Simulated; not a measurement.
# RbNbS3 (model cell, started as cubic perovskite with Nb in the octahedra): phonon inputs changed

Which inputs matter for the phonons of RbNbS3 (model cell, started as cubic perovskite with Nb in the octahedra), and which break the run?

Calculated with an electronic-structure code; DFT PBE, scalar-relativistic, plane waves, PAW; PAW set soft_1.

Most raw output is cut from this account.

The structure was built from a prototype and need not be the compound's stable phase.

### Step 1. The structure

The structure is cubic, space group Pm-3m (No. 221). The conventional cell has a = 4.902 Å, b = 4.902 Å, c = 4.902 Å, α = 90.00°, β = 90.00°, γ = 90.00°. Nearest to Rb lie 12 S at 3.47 Å. Nearest to Nb lie 6 S at 2.45 Å. S has 2 Nb at 2.45 Å and 4 Rb at 3.47 Å nearest. Farther neighbours and most contacts between anions are not listed.

### Step 2. Modes at Γ

The cell comes from relaxations at this level that are not shown. The zone centre comes first: it holds the modes that light can see, as far as symmetry allows. No field response is asked, since the mesh shows no gap.

Contents of input.yaml:

```yaml
crystal:
  lattice:
    - [4.9016615543, 0.0, 0.0]
    - [0.0, 4.9016615543, 0.0]
    - [0.0, 0.0, 4.9016615543]
  atoms:
    - { symbol: Rb, position: [0.0, 0.0, 0.0] }
    - { symbol: Nb, position: [0.5, 0.5, 0.5] }
    - { symbol: S, position: [0.5, 0.5, 0.0] }
    - { symbol: S, position: [0.5, 0.0, 0.5] }
    - { symbol: S, position: [0.0, 0.5, 0.5] }
kpoints:
  mp_grid: { grid: [8, 8, 8] }
hamiltonian:
  xc: pbe
  pseudopotentials: { kind: paw, paw: { folder: soft_1 } }
scf:
  occupations: { method: methfessel_paxton, width: 0.2 }
output:
  eigenvalues: true
phonons:
  method: dfpt
```

Started as:

```bash
dft run input.yaml --threads 4 --pin off --max-ram 16384MiB --backend cpu --events-out ev --progress --plain --runs-dir out
```

Run time: 57 s. Hardware: 4 threads of Arm Neoverse V2, shared host; peak memory 1.4 GiB; 3.6 min of CPU time.

Numbers from this step:

* volume per atom: 23.55 Å³
* gap on the k-mesh: 0 eV
* sum-rule residual before enforcement: 7.57e-5 eV/Å²
* point group: m-3m
* highest optical mode at the zone centre (no LO-TO term): 285.0 cm⁻¹
* lowest optical zone-centre mode: -58.89 cm⁻¹

Patterns of degenerate modes are one choice out of their space. Modes at Γ, with each element's share of the kinetic energy (negative means imaginary):

```
mode  frequency (cm⁻¹)  symmetry  Rb %  Nb %  S %
   1             -58.9       T1u     6    63   31
   2             -58.9       T1u     6    63   31
   3             -58.9       T1u     6    63   31
   4               0.0  acoustic    31    34   35
   5               0.0  acoustic    31    34   35
   6               0.0  acoustic    31    34   35
   7              95.5       T1u    63     3   34
   8              95.5       T1u    63     3   34
   9              95.5       T1u    63     3   34
  10             141.5       T2u     0     0  100
  11             141.5       T2u     0     0  100
  12             141.5       T2u     0     0  100
  13             285.0       T1u     0     0  100
  14             285.0       T1u     0     0  100
  15             285.0       T1u     0     0  100
```

Displacements in mode 2 (-58.9 cm⁻¹), the largest set to 1:
```
Rb1 -0.31  0.01 -0.03
Nb2  1.00 -0.03  0.11
S3  -0.72  0.02 -0.07
S4  -0.72  0.02 -0.08
S5  -0.63  0.02 -0.08
```

Displacements in mode 11 (141.5 cm⁻¹), the largest set to 1:
```
Rb1  0.00  0.00  0.00
Nb2  0.00  0.00  0.00
S3  -0.02 -0.01  0.00
S4   0.02  0.00 -1.00
S5   0.00  0.01  1.00
```

Before it was imposed, the acoustic sum rule was missed by 7.6e-5 eV/Å². Small misses are needed for a sound result but don't prove that mesh and cutoff are converged. The lowest optical mode is imaginary, 58.9i cm⁻¹, so the energy falls along it.

### Step 3. The dispersion

Stability and thermal properties need the whole zone. Linear response on a 2×2×2 q mesh gives force constants as far as a supercell of that size would.

Edit input.yaml of step 2 so:

```diff
@@ -22 +22,8 @@
   method: dfpt
+  qmesh: [2, 2, 2]
+  temperatures: { t_max: 1000, t_step: 50 }
+  qpath:
+    path:
+      - [[0.0, 0.0, 0.0], [0.0, 0.5, 0.0], [0.5, 0.5, 0.0], [0.0, 0.0, 0.0], [0.5, 0.5, 0.5], [0.0, 0.5, 0.0]]
+      - [[0.5, 0.5, 0.5], [0.5, 0.5, 0.0]]
+    npoints: 10
```

Wall time 4 min (4 threads); peak memory 1.3 GiB; 15 min of CPU time.

Numbers from this step:

```yaml
sum_rule_residual_before_enforcement: 4.73e-5 eV/Å²
lowest_frequency_on_the_path: -237.8 cm⁻¹
highest_frequency_on_the_path_or_at_a_solved_wavevector: 440.3 cm⁻¹
lowest_mode_on_the_q_mesh_acoustic_modes_at_gamma_apart: -237.8 cm⁻¹
```

Frequencies (cm⁻¹) solved at each irreducible wavevector; negative means imaginary. Frequencies by wavevector, by row:

```
q in reciprocal lattice units  star  mode 1  mode 2  mode 3  mode 4  mode 13  mode 14  mode 15
                        0 0 0     1   -58.9   -58.9   -58.9       0      285      285      285
                     0 0 -0.5     3   -61.2   -61.2    71.4    71.4      272      272    373.4
                  0 -0.5 -0.5     3   -73.3   -71.5    67.6    70.6    217.6    253.4    412.7
               -0.5 -0.5 -0.5     1  -237.8  -237.8    60.7    60.7    214.8    214.8    440.3
```

Symmetry leaves 4 wavevectors to solve. The lowest mode among them, the acoustic zeros apart, lies at q = (-0.5, -0.5, -0.5) and is imaginary, 237.8i cm⁻¹, so the energy falls along it.

### Step 4. Test: one atom moved

The change under test: one atom moved. Away from rest the second derivatives are not those of a minimum. Against the base run the input also has no q mesh and a cap on SCF iterations.

input.yaml, the sections that differ from step 3:

```yaml
crystal:
  lattice:
    - [4.9016615543, 0.0, 0.0]
    - [0.0, 4.9016615543, 0.0]
    - [0.0, 0.0, 4.9016615543]
  atoms:
    - { symbol: Rb, position: [0.0163209963, 0.0, 0.0] }
    - { symbol: Nb, position: [0.5, 0.5, 0.5] }
    - { symbol: S, position: [0.5, 0.5, 0.0] }
    - { symbol: S, position: [0.5, 0.0, 0.5] }
    - { symbol: S, position: [0.0, 0.5, 0.5] }
scf:
  occupations: { method: methfessel_paxton, width: 0.2 }
  max_iter: 60
phonons:
  method: dfpt
# kpoints, hamiltonian, output: as in step 3
```

Elapsed: 1.9 min, on 4 threads; peak memory 1.5 GiB; 7.1 min of CPU time.

The run finished. A setting was moved off its sound value on purpose, so it serves as a test and not as the result.

The fault put into the input: an atom off its rest position.

### Step 5. Test: a typed displacement of 0.002 Å

The change under test: a typed displacement of 0.002 Å. A short step drowns in force noise and a long one picks up anharmonic terms. Against the base run the input also has finite displacements, to which this key belongs, in place of linear response, in the unit cell.

input.yaml, the sections that differ from step 4:

```yaml
crystal:
  lattice:
    - [4.9016615543, 0.0, 0.0]
    - [0.0, 4.9016615543, 0.0]
    - [0.0, 0.0, 4.9016615543]
  atoms:
    - { symbol: Rb, position: [0.0, 0.0, 0.0] }
    - { symbol: Nb, position: [0.5, 0.5, 0.5] }
    - { symbol: S, position: [0.5, 0.5, 0.0] }
    - { symbol: S, position: [0.5, 0.0, 0.5] }
    - { symbol: S, position: [0.0, 0.5, 0.5] }
scf:
  occupations: { method: methfessel_paxton, width: 0.2 }
phonons:
  method: fd
  supercell: [1, 1, 1]
  amplitude: 0.002
# kpoints, hamiltonian, output: as in step 4
```

Elapsed: 25 s, on 4 threads; peak memory 0.65 GiB; 95 s of CPU time.

Numbers from this step:

```yaml
sum_rule_residual_before_enforcement: 4.51e-4 eV/Å²
lowest_optical_zone_centre_mode: -58.9 cm⁻¹
```

Patterns of degenerate modes are one choice out of their space. The modes at Γ (shares of kinetic energy by element, %) (negative means imaginary):

(Unchanged from step 2.)

With finite displacements and a typed displacement of 0.002 Å in place of linear response, the modes at Γ move by less than 0.1 cm⁻¹.

### Step 6. What came out

| Property | Result |
| --- | --- |
| highest optical mode at the zone centre (no LO-TO term), base | 285 cm⁻¹ |
| lowest optical zone-centre mode, base | -58.9 cm⁻¹ |
| highest optical mode at the zone centre (no LO-TO term), a typed displacement of 0.002 Å | 285 cm⁻¹ |
| lowest optical zone-centre mode, a typed displacement of 0.002 Å | -58.9 cm⁻¹ |

What this shows: With one atom moved the modes at Γ move by up to 0.7 cm⁻¹, so here the doubtful setting does no harm at these points. With finite displacements and a typed displacement of 0.002 Å in place of linear response, the modes at Γ move by less than 0.1 cm⁻¹. The base run itself has imaginary modes: it ran to its end, but the structure is not a minimum. With no gap, or one that is small against the smearing, the frequencies hang on the k mesh and the smearing, most of all near Kohn anomalies. A phonon run warned that its eigensolver left some bands unconverged in a pass. The starting cell was built on a prototype and not taken from a measurement, so the phase need not exist. These are harmonic frequencies at zero temperature: anharmonic shifts, linewidths and thermal expansion are left out.

[Logs are printed without paths, hosts, clocks, repeated set-up lines and the standing remarks that a program may print on its own settings, such as how far it seeks lower states.]

[Hosts, paths, dates, database ids (printed as entryN), source tags and the programs' standing remarks are cut or masked in the printed files.]
